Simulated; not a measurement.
# Fe/AgBr/Fe: conductance against the thickness of the layer, part 9 of 9

Wanted: T(E), the conductance and its decay constant for Fe/AgBr/Fe. Both electrodes are Fe bcc(001) sqrt2 x sqrt2; the barrier is AgBr rock salt(001) (non-polar). In the first transport cell, after relaxation, the nearest pair of electrode and barrier is Fe–Br at 2.65 Å, along the normal, at the lower face and Fe–Br at 2.65 Å, along the normal, at the upper one. All share a net of side 4.13 Å, which strains the lower electrode by +3.2 % and the barrier by +0.0 %, against typed lattice constants near PBE's. The first steps treat the bulk electrodes alone.

PBE DFT, plane waves, PAW files (the session's first sound run).

So far. Step 11 (Antiparallel alignment, atomic planes in the barrier 4 …): G = 2.3e12 S/m² (1/G = 0.427 Ω µm²), 0.36 times the parallel value, a change inside the error estimates. The largest error estimate is 1414 %, from the leads' potential steps. In the worse lead the potential repeats within 73 meV, which the program flags as too much for a lead, so G carries that doubt. Step 13 (Fit against thickness): From the end points alone, β = ln(5.21e+13 / 6.5e+12) / 5.95 Å = 2.08 / 5.95 Å = 0.35 Å⁻¹.

### Step 16. A repeat with changed settings, 56 atoms

This step: PBE DFT, plane waves, PAW files; ballistic transmission by layer matching between semi-infinite leads; changed: output.transmission.leads = null, output.transmission.e_range = [-0.5, 0.5], output.transmission.de = 0.02.

System of this step: Fe/AgBr/Fe. The cell holds 56 atoms: 52 Fe, 2 Br and 2 Ag. Its edges and angles: a = 4.130 Å, b = 4.130 Å, c = 55.152 Å, α = 90.0°, β = 90.0°, γ = 90.0°. Regions: left electrode, 26 atoms (26 Fe); barrier, 4 atoms (2 Br and 2 Ag); right electrode, 26 atoms (26 Fe). Vacuum lies along c.

This run repeats an earlier one, its twin (the conductance run, 2 atomic planes between the electrodes), with three settings changed (output.transmission.e_range, output.transmission.de, output.transmission.leads; files written aside). It is meant to test what the energy window and step decide and whether the program finds a usable lead, or takes the one named. Where the input is shown as a difference, that is against the step before, not the twin.

Contents of input.yaml:

```yaml
crystal:
  lattice:
    - [4.13, 0.0, 0.0]
    - [0.0, 4.13, 0.0]
    - [0.0, 0.0, 55.1519168955]
  atoms:
    - { symbol: Fe, position: [0.0, 0.0, 0.1269221524], spin: 2.4 }
    - { symbol: Fe, position: [0.5, 0.5, 0.1269221524], spin: 2.4 }
    - { symbol: Fe, position: [0.5, 0.0, 0.15181723], spin: 2.4 }
    - { symbol: Fe, position: [0.0, 0.5, 0.15181723], spin: 2.4 }
    - { symbol: Fe, position: [0.0, 0.0, 0.1767123076], spin: 2.4 }
    - { symbol: Fe, position: [0.5, 0.5, 0.1767123076], spin: 2.4 }
    - { symbol: Fe, position: [0.5, 0.0, 0.2016073852], spin: 2.4 }
    - { symbol: Fe, position: [0.0, 0.5, 0.2016073852], spin: 2.4 }
    - { symbol: Fe, position: [0.0, 0.0, 0.2265024629], spin: 2.4 }
    - { symbol: Fe, position: [0.5, 0.5, 0.2265024629], spin: 2.4 }
    - { symbol: Fe, position: [0.5, 0.0, 0.2513975405], spin: 2.4 }
    - { symbol: Fe, position: [0.0, 0.5, 0.2513975405], spin: 2.4 }
    - { symbol: Fe, position: [0.0, 0.0, 0.2762926181], spin: 2.4 }
    - { symbol: Fe, position: [0.5, 0.5, 0.2762926181], spin: 2.4 }
    - { symbol: Fe, position: [0.5, 0.0, 0.3011876957], spin: 2.4 }
    - { symbol: Fe, position: [0.0, 0.5, 0.3011876957], spin: 2.4 }
    - { symbol: Fe, position: [0.0, 0.0, 0.3260827733], spin: 2.4 }
    - { symbol: Fe, position: [0.5, 0.5, 0.3260827733], spin: 2.4 }
    - { symbol: Fe, position: [0.5, 0.0, 0.350977851], spin: 2.4 }
    - { symbol: Fe, position: [0.0, 0.5, 0.350977851], spin: 2.4 }
    - { symbol: Fe, position: [0.0, 0.0, 0.3758729286], spin: 2.4 }
    - { symbol: Fe, position: [0.5, 0.5, 0.3758729286], spin: 2.4 }
    - { symbol: Fe, position: [0.5, 0.0, 0.4007680062], spin: 2.4 }
    - { symbol: Fe, position: [0.0, 0.5, 0.4007680062], spin: 2.4 }
    - { symbol: Fe, position: [0.0, 0.0, 0.4258032171], spin: 2.4 }
    - { symbol: Fe, position: [0.5, 0.5, 0.4233957441], spin: 2.4 }
    - { symbol: Br, position: [0.0, 0.0, 0.4738916099] }
    - { symbol: Ag, position: [0.5, 0.5, 0.4721514587] }
    - { symbol: Br, position: [0.5, 0.5, 0.526108485] }
    - { symbol: Ag, position: [0.0, 0.0, 0.5278486001] }
    - { symbol: Fe, position: [0.5, 0.5, 0.5741968002], spin: 2.4 }
    - { symbol: Fe, position: [0.0, 0.0, 0.5766042447], spin: 2.4 }
    - { symbol: Fe, position: [0.0, 0.5, 0.5992319938], spin: 2.4 }
    - { symbol: Fe, position: [0.5, 0.0, 0.5992319938], spin: 2.4 }
    - { symbol: Fe, position: [0.5, 0.5, 0.6241270714], spin: 2.4 }
    - { symbol: Fe, position: [0.0, 0.0, 0.6241270714], spin: 2.4 }
    - { symbol: Fe, position: [0.0, 0.5, 0.649022149], spin: 2.4 }
    - { symbol: Fe, position: [0.5, 0.0, 0.649022149], spin: 2.4 }
    - { symbol: Fe, position: [0.5, 0.5, 0.6739172267], spin: 2.4 }
    - { symbol: Fe, position: [0.0, 0.0, 0.6739172267], spin: 2.4 }
    - { symbol: Fe, position: [0.0, 0.5, 0.6988123043], spin: 2.4 }
    - { symbol: Fe, position: [0.5, 0.0, 0.6988123043], spin: 2.4 }
    - { symbol: Fe, position: [0.5, 0.5, 0.7237073819], spin: 2.4 }
    - { symbol: Fe, position: [0.0, 0.0, 0.7237073819], spin: 2.4 }
    - { symbol: Fe, position: [0.0, 0.5, 0.7486024595], spin: 2.4 }
    - { symbol: Fe, position: [0.5, 0.0, 0.7486024595], spin: 2.4 }
    - { symbol: Fe, position: [0.5, 0.5, 0.7734975371], spin: 2.4 }
    - { symbol: Fe, position: [0.0, 0.0, 0.7734975371], spin: 2.4 }
    - { symbol: Fe, position: [0.0, 0.5, 0.7983926148], spin: 2.4 }
    - { symbol: Fe, position: [0.5, 0.0, 0.7983926148], spin: 2.4 }
    - { symbol: Fe, position: [0.5, 0.5, 0.8232876924], spin: 2.4 }
    - { symbol: Fe, position: [0.0, 0.0, 0.8232876924], spin: 2.4 }
    - { symbol: Fe, position: [0.0, 0.5, 0.84818277], spin: 2.4 }
    - { symbol: Fe, position: [0.5, 0.0, 0.84818277], spin: 2.4 }
    - { symbol: Fe, position: [0.5, 0.5, 0.8730778476], spin: 2.4 }
    - { symbol: Fe, position: [0.0, 0.0, 0.8730778476], spin: 2.4 }
magnetization:
  spin_polarized: true
kpoints:
  mp_grid: { grid: [8, 8, 1] }
scf:
  occupations: { method: fermi_dirac, width: 0.1 }
  max_iter: 150
hamiltonian:
  xc: pbe
output:
  transmission: { kmesh: [18, 18], e_range: [-0.5, 0.5], de: 0.02 }
```

Run with:

```
$ dft run input.yaml --threads 8 --pin off --max-ram 40960MiB --backend cuda --events-out ev --progress --plain --runs-dir out
```

Numbers of over 12 decimals in the logs are rounded to 6 here.

Output:

```text
[...]
Crystal: 56 atoms, lattice volume = 940.721 Å³
Basis set: ecut = 420 eV, 18329 PW (Γ)
Bands: 606, of which v1, the nominal top of the filled ones, is band 442 counted from 1 (441 counted from 0)
Symmetry: 16 space group operations
[...]
k-points: 15 of 64
[...]
SCF 1 converged in 18 iterations: F = -253724.121139 eV  dr2 = 2.78e-8
[...]
SCF converged after 18 iterations
[...]
--- Transmission ---
  basis      : 145 plane waves across, 74 finite elements along
  points     : 55, standing for a mesh of 18 x 18
  on the GPU : 55 up, 55 down of these points
[...]
filled         : 18.4 meV over the level at which it is neutral
    channels       : 4.253086e0 up, 1.956790e0 down
[...]
filled         : 15.9 meV over the level at which it is neutral
    channels       : 4.253086e0 up, 1.932099e0 down
[...]
junction   : crystal 0 to crystal 1, 14.55 to 39.23 Å
    transmission   : 1.508429e-1 up, 8.533153e-2 down
[...]
resistance     : 1.8224e-2 Ω µm² beyond half of each lead's own
  junction   : crystal 0 to crystal 0, 14.55 to 66.96 Å
    transmission   : 1.010944e-8 up, 2.617212e-10 down
[...]
resistance     : 1.0743e5 Ω µm² beyond half of each lead's own
  junction   : crystal 1 to crystal 0, 41.97 to 66.96 Å
    transmission   : 4.682422e-9 up, 7.047317e-9 down
[...]
resistance     : 4.4121e4 Ω µm² beyond half of each lead's own
  junction   : crystal 1 to crystal 1, 41.97 to 94.38 Å
    transmission   : 1.003061e-8 up, 2.429488e-10 down
[...]
resistance     : 1.0889e5 Ω µm² beyond half of each lead's own
```

Elapsed: 6.9 min, on 1 × NVIDIA GB200 with 8 threads of Arm Neoverse V2, shared host; peak memory 4.7 GiB; 46 min of CPU time.

This number moved little. The conductance is 5.3e13 S/m² against 5.2e13 S/m² in the twin: a change of +1 %, at 2.6 times the CPU time.

Side by side:

```csv
quantity,this run,sound run,difference
"transmission at the Fermi level, spin up",0.15084,0.15054,3.0e-4
"transmission at the Fermi level, spin down",0.085332,0.081547,0.00378
ballistic conductance of the upper lead (S/m²),1.381e15,1.381e15,1.0e11
junction conductance (S/m²),5.275e13,5.214e13,6.0e11
resistance-area product beyond the leads (Ω um²),0.018224,0.018444,-2.2e-4
```

### Step 17. What came out

```
1/G at 8.32 Å gap                   : 0.0192 Ω um²
1/G at 14.3 Å gap                   : 0.154 Ω um²
decay constant β                    : 0.35 Å⁻¹
magnetoresistance, thickest barrier : 180 %
```

A fit of ln G against d gives β = 0.35 Å⁻¹, and step by step the slopes are 0.16 and 0.54 Å⁻¹. They differ by more than a fifth, so the fit is an average; how much of this is a real bend and how much error of the runs wasn't traced. A transmission of 0.17 across 11 Å is too high for tunnelling deep in a gap, so the spacer works as a low barrier at best. The magnetoresistance at the largest thickness is 180 %. The parallel state conducts better. The error estimates of that pair are larger than the difference, so even its sign isn't secured. The program's largest error estimate on these conductances is 1414 %, from the leads' potential steps, in the run that gave 2.3e12 S/m², so that value may be off by a large factor, and what is derived from it shares the doubt. In 6 of these 6 runs a lead's potential steps by more than 25 meV, which the program flags as too much. No spin-orbit coupling, phonons, disorder or image charges enter; the interfaces are ordered, one cell wide and lattice-matched by strain. Semilocal gaps are too small, which can bring a band edge of the barrier nearer to the Fermi level than it is.

[Logs are printed without paths, hosts, clocks, repeated set-up lines and the standing remarks that a program may print on its own settings, such as how far it seeks lower states.]

[Hosts, paths, dates, database ids (printed as entryN), source tags and the programs' standing remarks are cut or masked in the printed files.]
